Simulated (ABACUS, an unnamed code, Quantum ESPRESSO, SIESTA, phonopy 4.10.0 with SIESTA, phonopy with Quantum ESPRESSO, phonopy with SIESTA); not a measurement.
# Sr3SiS (Pm-3m): modes at Γ in several programs, part 2 of 2

Aim: the zone-centre modes of Sr3SiS (Pm-3m) from the forces on displaced atoms, in more than one program.

Quantum ESPRESSO 7.5; DFT PBE, scalar-relativistic, plane waves, PseudoDojo norm-conserving pseudopotentials (first level; the others are named where they enter).

So far. Step 5 (Displaced cells, Quantum ESPRESSO PBE (own cell)): The largest force components lie between 0.0071 and 0.074 eV/Å. Step 6 (Force constants by phonopy, Quantum ESPRESSO PBE (own …): The lowest optical mode at Γ is imaginary, 80i cm⁻¹.

The structure was built from a prototype and need not be the compound's stable phase.

## 7. The level's own cell, SIESTA PBE DZP

A level has its own equilibrium cell, which is sought here; levels that aren't relaxed below take the first one's cell. Strictly confined atomic orbitals (DZP) keep the basis small; forces then carry an error of the basis and a ripple from the real-space grid.

This step: DFT PBE, numerical atomic orbitals (DZP), PseudoDojo norm-conserving pseudopotentials converted to PSML (SIESTA 5.4.2).

File relax.py:

```python
import os
import numpy as np
from ase.io import read, write
from ase.units import Rydberg
from ase.calculators.siesta import Siesta
from ase.calculators.siesta.parameters import Species
from ase.constraints import FixSymmetry
from ase.optimize import BFGS
from ase.filters import FrechetCellFilter

def calculator(label):
    return Siesta(label='siesta', directory=label, command='mpirun -n 2 siesta < PREFIX.fdf > PREFIX.out', xc='PBE', basis_set='DZP',
                  energy_shift=0.002 * Rydberg, mesh_cutoff=800 * Rydberg, spin='non-polarized', pseudo_path=os.path.abspath('pseudo'), symlink_pseudos=True,
                  species=[Species(symbol=e, basis_set='DZP', pseudopotential=e + '.psml') for e in ['Si', 'S', 'Sr']],
                  fdf_arguments={'kgrid.MonkhorstPack': ['6 0 0 0.0', '0 6 0 0.0', '0 0 6 0.0'], 'SCF.DM.Tolerance': 1e-6, 'MaxSCFIterations': 200, 'SCF.MustConverge': True,
                                 'ElectronicTemperature': '0.1 eV', 'SCF.Mixer.Weight': 0.2, 'SCF.Mixer.History': 8, 'Diag.ParallelOverK': True,
                                 'Grid.CellSampling': ['0.5 0.5 0.0', '0.5 0.0 0.5', '0.0 0.5 0.5']})

atoms = read('POSCAR')
atoms.set_constraint(FixSymmetry(atoms, symprec=1e-3))
atoms.calc = calculator('relax')
opt = BFGS(FrechetCellFilter(atoms), trajectory='relax.traj')
if not opt.run(fmax=0.002, steps=80):
    raise RuntimeError('relaxation not converged')
print('cell', atoms.cell.cellpar().round(4), 'volume per atom', round(atoms.get_volume() / len(atoms), 4))
```

File POSCAR:

```
Si S  Sr
 1.0000000000000000
     5.5929521000000024    0.0000000000000000    0.0000000000000000
     0.0000000000000000    5.5929521000000024    0.0000000000000000
     0.0000000000000000    0.0000000000000000    5.5929521000000024
 Si  S   Sr 
   1   1   3
Direct
  0.0000000000000000  0.0000000000000000  0.0000000000000000
  0.5000000000000000  0.5000000000000000  0.5000000000000000
  0.5000000000000000  0.5000000000000000  0.0000000000000000
  0.5000000000000000  0.0000000000000000  0.5000000000000000
  0.0000000000000000  0.5000000000000000  0.5000000000000000
```

Started as:

```console
python relax.py
```

The log of the run:

```text
[clock times left out]
Step          Energy          fmax
BFGS:    0    -3209.751931        0.964016
BFGS:    1    -3209.790235        0.891919
BFGS:    2    -3210.042640        0.133007
BFGS:    3    -3210.049245        0.017132
BFGS:    4    -3210.049354        0.000952
cell [ 5.8427  5.8427  5.8427 90.     90.     90.    ] volume per atom 39.8903
```

Step by step:

| step | energy less that of the first step (eV) | volume (Å³) |
| --- | --- | --- |
| 1 | 0.0000 | 174.95 |
| 2 | -0.0383 | 176.41 |
| 3 | -0.2907 | 195.39 |
| 4 | -0.2973 | 198.92 |
| 5 | -0.2974 | 199.45 |

| conventional cell, symmetrised | before | after | change |
| --- | --- | --- | --- |
| a (Å) | 5.593 | 5.843 | +4.5 % |
| b (Å) | 5.593 | 5.843 | +4.5 % |
| c (Å) | 5.593 | 5.843 | +4.5 % |
| volume (Å³/atom) | 34.99 | 39.89 | +14.0 % |

Final coordinates:

```
CELL_PARAMETERS angstrom
5.84268 0.00000 0.00000
0.00000 5.84268 0.00000
0.00000 0.00000 5.84268
ATOMIC_POSITIONS crystal
Si 0.00000 0.00000 0.00000
S 0.50000 0.50000 0.50000
Sr 0.50000 0.50000 0.00000
Sr 0.50000 0.00000 0.50000
Sr 0.00000 0.50000 0.50000
```

Worked out from the results:

```
volume per atom : 39.89 Å³
```

Its volume is 14.0 % above that of the first level, more than one functional should allow: the basis or the potentials of one of the two are at fault.

## 8. Forces on displaced atoms, SIESTA PBE DZP (own cell)

File forces.py:

```python
import os
import numpy as np
from ase.io import read, write
from ase.units import Rydberg
from ase.calculators.siesta import Siesta
from ase.calculators.siesta.parameters import Species
from glob import glob

def calculator(label):
    return Siesta(label='siesta', directory=label, command='mpirun -n 2 siesta < PREFIX.fdf > PREFIX.out', xc='PBE', basis_set='DZP',
                  energy_shift=0.002 * Rydberg, mesh_cutoff=800 * Rydberg, spin='non-polarized', pseudo_path=os.path.abspath('pseudo'), symlink_pseudos=True,
                  species=[Species(symbol=e, basis_set='DZP', pseudopotential=e + '.psml') for e in ['Si', 'S', 'Sr']],
                  fdf_arguments={'kgrid.MonkhorstPack': ['6 0 0 0.0', '0 6 0 0.0', '0 0 6 0.0'], 'SCF.DM.Tolerance': 1e-6, 'MaxSCFIterations': 200, 'SCF.MustConverge': True,
                                 'ElectronicTemperature': '0.1 eV', 'SCF.Mixer.Weight': 0.2, 'SCF.Mixer.History': 8, 'Diag.ParallelOverK': True,
                                 'Grid.CellSampling': ['0.5 0.5 0.0', '0.5 0.0 0.5', '0.0 0.5 0.5']})

forces = []
for name in sorted(glob('POSCAR-*')):
    atoms = read(name, format='vasp')
    atoms.calc = calculator(name.replace('POSCAR', 'disp'))
    forces.append(atoms.get_forces())
    print(name, 'energy', round(atoms.get_potential_energy(), 6), 'eV  largest force', round(float(abs(forces[-1]).max()), 5), 'eV/A', flush=True)
np.save('forces.npy', np.array(forces))
```

File POSCAR:

```
Si S  Sr
 1.0000000000000000
     5.8426826999999975    0.0000000000000000    0.0000000000000000
     0.0000000000000000    5.8426826999999975    0.0000000000000000
     0.0000000000000000    0.0000000000000000    5.8426826999999975
 Si  S   Sr 
   1   1   3
Direct
  0.0000000000000000  0.0000000000000000  0.0000000000000000
  0.5000000000000000  0.5000000000000000  0.5000000000000000
  0.5000000000000000  0.5000000000000000  0.0000000000000000
  0.5000000000000000  0.0000000000000000  0.5000000000000000
  0.0000000000000000  0.5000000000000000  0.5000000000000000
```

File displace.py:

```python
import phonopy
from phonopy.interface.calculator import read_crystal_structure, write_supercells_with_displacements

cell, info = read_crystal_structure('POSCAR', interface_mode='vasp')
ph = phonopy.Phonopy(cell, supercell_matrix=[1, 1, 1], primitive_matrix='P')
ph.generate_displacements(distance=0.01)
write_supercells_with_displacements('vasp', ph.supercell, ph.supercells_with_displacements)
ph.save('phonopy_disp.yaml')
print(len(ph.supercells_with_displacements), 'displaced supercells of', len(ph.supercell), 'atoms')
```

Started as:

```console
python displace.py
python forces.py
```

The log of the run:

```text
POSCAR-001 energy -3210.024583 eV  largest force 0.00607 eV/A
POSCAR-002 energy -3210.024195 eV  largest force 0.07924 eV/A
POSCAR-003 energy -3210.024313 eV  largest force 0.07551 eV/A
```

Hardware: 2 MPI ranks.

Worked out from the results:

```
net force left over, by displaced cell : 1.00e-5, 3.00e-5, 2.40e-4 eV/Å
```

The largest force components lie between 0.0061 and 0.079 eV/Å.

## 9. Force constants by phonopy, SIESTA PBE DZP (own cell)

File phonons.py:

```python
import numpy as np
import phonopy

ph = phonopy.load('phonopy_disp.yaml', produce_fc=False, is_nac=False)
f = np.load('forces.npy')
ph.forces = f - f.mean(axis=1, keepdims=True)
ph.produce_force_constants()
ph.symmetrize_force_constants()
ph.run_qpoints([[0, 0, 0]])
print('THz', np.round(ph.qpoints.frequencies[0], 3))
ph.set_irreps([0, 0, 0], degeneracy_tolerance=0.05)
ph.show_irreps()
```

Started as:

```console
python phonons.py
```

The log of the run:

```text
THz [-1.365 -1.365 -1.365 -0.     0.     0.     0.748  0.748  0.748  3.674
  3.674  3.674  9.083  9.083  9.083]

-------------------------------
  Irreducible representations
-------------------------------
q-point: [0. 0. 0.]
Point group: m-3m
Point group at q-point: m-3m

Original rotation matrices:

     1         2         3         4         5         6
 --------  --------  --------  --------  --------  --------
  1  0  0  -1  0  0   0 -1  0   0  1  0  -1  0  0   1  0  0
  0  1  0   0 -1  0   1  0  0  -1  0  0   0 -1  0   0  1  0
  0  0  1   0  0 -1   0  0  1   0  0 -1   0  0  1   0  0 -1

     7         8         9        10        11        12
 --------  --------  --------  --------  --------  --------
  0  1  0   0 -1  0   1  0  0  -1  0  0   0 -1  0   0  1  0
 -1  0  0   1  0  0   0 -1  0   0  1  0  -1  0  0   1  0  0
  0  0  1   0  0 -1   0  0 -1   0  0  1   0  0 -1   0  0  1

    13        14        15        16        17        18
 --------  --------  --------  --------  --------  --------
 -1  0  0   1  0  0   0  1  0   0 -1  0   0  0  1   0  0 -1
  0  1  0   0 -1  0   1  0  0  -1  0  0   1  0  0  -1  0  0
  0  0 -1   0  0  1   0  0 -1   0  0  1   0  1  0   0 -1  0

    19        20        21        22        23        24
 --------  --------  --------  --------  --------  --------
  0  0  1   0  0 -1   0  0  1   0  0 -1   0  0  1   0  0 -1
  0 -1  0   0  1  0  -1  0  0   1  0  0   0  1  0   0 -1  0
  1  0  0  -1  0  0   0 -1  0   0  1  0  -1  0  0   1  0  0

    25        26        27        28        29        30
 --------  --------  --------  --------  --------  --------
  0  0 -1   0  0  1   0  0 -1   0  0  1   0  0 -1   0  0  1
  1  0  0  -1  0  0   0 -1  0   0  1  0  -1  0  0   1  0  0
  0 -1  0   0  1  0  -1  0  0   1  0  0   0  1  0   0 -1  0

    31        32        33        34        35        36
 --------  --------  --------  --------  --------  --------
  0  0 -1   0  0  1   0  1  0   0 -1  0   1  0  0  -1  0  0
[...]
37        38        39        40        41        42
 --------  --------  --------  --------  --------  --------
[...]
43        44        45        46        47        48
 --------  --------  --------  --------  --------  --------
[...]
Transformation matrix:

 1.000  0.000  0.000
 0.000  1.000  0.000
 0.000  0.000  1.000

Rotation matrices after transformation matrix:

     E         i        C4        S4       C4^2       sgh
 --------  --------  --------  --------  --------  --------
[...]
C4        S4       C4^2       sgh       C2        sgd
 --------  --------  --------  --------  --------  --------
[...]
C4^2       sgh       C2        sgd       C3        S6
 --------  --------  --------  --------  --------  --------
[...]
C2        sgd       C3        S6        C4        S4
 --------  --------  --------  --------  --------  --------
[...]
C3        S6        C2        sgd       C3        S6
 --------  --------  --------  --------  --------  --------
[...]
C4        S4        C3        S6        C4        S4
 --------  --------  --------  --------  --------  --------
[...]
0  1  0   0 -1  0   0  0  1   0  0 -1   0  0  1   0  0 -1
  1  0  0  -1  0  0   1  0  0  -1  0  0   0 -1  0   0  1  0

    C3        S6        C2        sgd       C3        S6
 --------  --------  --------  --------  --------  --------
  0 -1  0   0  1  0  -1  0  0   1  0  0   0 -1  0   0  1  0
  0  0  1   0  0 -1   0  0  1   0  0 -1   0  0 -1   0  0  1
 -1  0  0   1  0  0   0  1  0   0 -1  0   1  0  0  -1  0  0

    C2        sgd       C3        S6        C4        S4
 --------  --------  --------  --------  --------  --------
 -1  0  0   1  0  0   0  1  0   0 -1  0   1  0  0  -1  0  0
  0  0 -1   0  0  1   0  0 -1   0  0  1   0  0 -1   0  0  1
  0 -1  0   0  1  0  -1  0  0   1  0  0   0  1  0   0 -1  0

Character table:

  1 (  -1.365): T1u
    ( 3,   0.0) ( 3, 180.0) ( 1,   0.0) ( 1, 180.0) ( 1, 180.0) ( 1,   0.0)
    ( 1,   0.0) ( 1, 180.0) ( 1, 180.0) ( 1,   0.0) ( 1, 180.0) ( 1,   0.0)
    ( 1, 180.0) ( 1,   0.0) ( 1, 180.0) ( 1,   0.0) ( 0,   0.0) ( 0,   0.0)
    ( 1, 180.0) ( 1,   0.0) ( 0,   0.0) ( 0,   0.0) ( 1,   0.0) ( 1, 180.0)
    ( 0,   0.0) ( 0,   0.0) ( 1, 180.0) ( 1,   0.0) ( 0,   0.0) ( 0,   0.0)
    ( 1,   0.0) ( 1, 180.0) ( 0,   0.0) ( 0,   0.0) ( 1,   0.0) ( 1, 180.0)
    ( 0,   0.0) ( 0,   0.0) ( 1, 180.0) ( 1,   0.0) ( 0,   0.0) ( 0,   0.0)
    ( 1, 180.0) ( 1,   0.0) ( 0,   0.0) ( 0,   0.0) ( 1,   0.0) ( 1, 180.0)

  4 (  -0.000): T1u
    ( 3,   0.0) ( 3, 180.0) ( 1,   0.0) ( 1, 180.0) ( 1, 180.0) ( 1,   0.0)
    ( 1,   0.0) ( 1, 180.0) ( 1, 180.0) ( 1,   0.0) ( 1, 180.0) ( 1,   0.0)
    ( 1, 180.0) ( 1,   0.0) ( 1, 180.0) ( 1,   0.0) ( 0,   0.0) ( 0,   0.0)
    ( 1, 180.0) ( 1,   0.0) ( 0,   0.0) ( 0,   0.0) ( 1,   0.0) ( 1, 180.0)
    ( 0,   0.0) ( 0,   0.0) ( 1, 180.0) ( 1,   0.0) ( 0,   0.0) ( 0,   0.0)
    ( 1,   0.0) ( 1, 180.0) ( 0,   0.0) ( 0,   0.0) ( 1,   0.0) ( 1, 180.0)
    ( 0,   0.0) ( 0,   0.0) ( 1, 180.0) ( 1,   0.0) ( 0,   0.0) ( 0,   0.0)
    ( 1, 180.0) ( 1,   0.0) ( 0,   0.0) ( 0,   0.0) ( 1,   0.0) ( 1, 180.0)

  7 (   0.748): T2u
[...]
10 (   3.674): T1u
[...]
13 (   9.083): T1u
    ( 3,   0.0) ( 3, 180.0) ( 1,   0.0) ( 1, 180.0) ( 1, 180.0) ( 1,   0.0)
    ( 1,   0.0) ( 1, 180.0) ( 1, 180.0) ( 1,   0.0) ( 1, 180.0) ( 1,   0.0)
    ( 1, 180.0) ( 1,   0.0) ( 1, 180.0) ( 1,   0.0) ( 0,   0.0) ( 0,   0.0)
    ( 1, 180.0) ( 1,   0.0) ( 0,   0.0) ( 0,   0.0) ( 1,   0.0) ( 1, 180.0)
    ( 0,   0.0) ( 0,   0.0) ( 1, 180.0) ( 1,   0.0) ( 0,   0.0) ( 0,   0.0)
    ( 1,   0.0) ( 1, 180.0) ( 0,   0.0) ( 0,   0.0) ( 1,   0.0) ( 1, 180.0)
    ( 0,   0.0) ( 0,   0.0) ( 1, 180.0) ( 1,   0.0) ( 0,   0.0) ( 0,   0.0)
    ( 1, 180.0) ( 1,   0.0) ( 0,   0.0) ( 0,   0.0) ( 1,   0.0) ( 1, 180.0)
```

Worked out from the results:

* highest optical zone-centre mode (no LO-TO term): 303.0 cm⁻¹
* lowest optical zone-centre mode: -45.52 cm⁻¹

No LO-TO term; unit eigenvectors of the mass-weighted matrix. The modes at Γ (shares of kinetic energy by element, %) (negative means imaginary):

| mode | frequency (cm⁻¹) | symmetry | Si % | S % | Sr % |
| --- | --- | --- | --- | --- | --- |
| 1 | -45.5 | T1u | 70 | 2 | 28 |
| 2 | -45.5 | T1u | 70 | 2 | 28 |
| 3 | -45.5 | T1u | 70 | 2 | 28 |
| 4 | 0.0 | T1u | 9 | 10 | 81 |
| 5 | 0.0 | T1u | 9 | 10 | 81 |
| 6 | 0.0 | T1u | 9 | 10 | 81 |
| 7 | 25.0 | T2u | 0 | 0 | 100 |
| 8 | 25.0 | T2u | 0 | 0 | 100 |
| 9 | 25.0 | T2u | 0 | 0 | 100 |
| 10 | 122.6 | T1u | 21 | 18 | 61 |
| 11 | 122.6 | T1u | 21 | 18 | 61 |
| 12 | 122.6 | T1u | 21 | 18 | 61 |
| 13 | 303.0 | T1u | 0 | 70 | 30 |
| 14 | 303.0 | T1u | 0 | 70 | 30 |
| 15 | 303.0 | T1u | 0 | 70 | 30 |

Displacements in mode 2 (-45.5 cm⁻¹), the largest set to 1:
```
Si1 -0.01 -0.18  1.00
S2   0.00 -0.03  0.16
Sr3  0.00  0.04  0.10
Sr4  0.00 -0.02 -0.24
Sr5  0.00  0.04 -0.24
```

Displacements in mode 14 (303.0 cm⁻¹), the largest set to 1:
```
Si1  0.00  0.00 -0.03
S2   0.00 -0.13  1.00
Sr3  0.00  0.00 -0.39
Sr4  0.00  0.05  0.02
Sr5  0.00  0.00  0.02
```

The highest optical mode goes from 293 cm⁻¹ in the first level to 303 cm⁻¹, in a cell 14.0 % larger.

## 10. The two compared: Quantum ESPRESSO PBE PseudoDojo 56 (own cell) and SIESTA PBE DZP (own cell)

Both runs label their modes, so like is set beside like.

Worked out from the results:

```yaml
root_mean_square_difference: 19.25 cm⁻¹
largest_difference: 34.85 cm⁻¹
```

Optical modes, paired by symmetry label. Frequencies side by side, by row:

| q (reciprocal lattice) | mode | Quantum ESPRESSO PBE PseudoDojo 56 (own cell) (cm⁻¹) | SIESTA PBE DZP (own cell) (cm⁻¹) |
| --- | --- | --- | --- |
| 0 0 0 | 1 | -80.37 | -45.52 |
| 0 0 0 | 2 | -80.37 | -45.52 |
| 0 0 0 | 3 | -80.37 | -45.52 |
| 0 0 0 | 7 | 12.79 | 24.97 |
| 0 0 0 | 8 | 12.79 | 24.97 |
| 0 0 0 | 9 | 12.79 | 24.97 |
| 0 0 0 | 10 | 118.3 | 122.6 |
| 0 0 0 | 11 | 118.3 | 122.6 |
| 0 0 0 | 12 | 118.3 | 122.6 |
| 0 0 0 | 13 | 292.9 | 303 |
| 0 0 0 | 14 | 292.9 | 303 |
| 0 0 0 | 15 | 292.9 | 303 |

The largest difference on the solved modes is 34.9 cm⁻¹, 12 % of the first level's highest frequency, on a mode that goes from 80i to 46i cm⁻¹.

## 11. The ladder

Results are set side by side.

Optical modes at the zone centre, no LO-TO term. Levels:

| level | volume (Å³/atom) | highest (cm⁻¹) | median (cm⁻¹) | lowest optical (cm⁻¹) | imaginary modes |
| --- | --- | --- | --- | --- | --- |
| Quantum ESPRESSO PBE PseudoDojo 56 (own cell) | 34.99 | 292.9 | 65.6 | -80.4 | 3 |
| SIESTA PBE DZP (own cell) | 39.89 | 303 | 73.8 | -45.5 | 3 |

The highest mode spans 292.9 to 303.0 cm⁻¹ over the rows.

## 12. Summary of results

| Quantity | Value |
| --- | --- |
| space group after relaxation | Pm-3m |
| highest and lowest optical mode, Quantum ESPRESSO PBE PseudoDojo 56 (own cell) | 293 and -80 cm⁻¹ |
| highest and lowest optical mode, SIESTA PBE DZP (own cell) | 303 and -46 cm⁻¹ |
| highest optical zone-centre mode (no LO-TO term) (first level) | 292.9 cm⁻¹ |

In words: With Quantum ESPRESSO PBE the optical modes of Sr3SiS at the zone centre run from 80i to 293 cm⁻¹, so the structure is a saddle point at this level. Each in its own relaxed cell, SIESTA PBE DZP misses Quantum ESPRESSO PBE PseudoDojo 56 by 6.6 % of its highest frequency (root mean square). Imaginary modes count as negative numbers here; near zero a small change of the force constants moves a frequency far, so these shares overstate differences in soft modes and another measure could rank the levels otherwise. No phonons were obtained from ABACUS PBE. Every level has imaginary modes at the zone centre, so this structure is a saddle point. These are harmonic frequencies at zero temperature: anharmonic shifts and linewidths and thermal expansion are left out. The functional closes or nearly closes the gap here, so the crystal was run with smearing as for a metal, whatever it is in nature. The structure is a hypothetical one, built on a prototype. The electrons are smeared by 0.1 eV in the forces, which acts like an electron temperature; in a metal or semimetal, modes can move by several per cent with it and with the k mesh.

[Host names and launcher messages were left out of these logs when they were recorded.]

[Logs are printed without paths, hosts, clocks, repeated set-up lines and the standing remarks that a program may print on its own settings, such as how far it seeks lower states.]

[Hosts, paths, dates, database ids (printed as entryN), source tags and the programs' standing remarks are cut or masked in the printed files.]
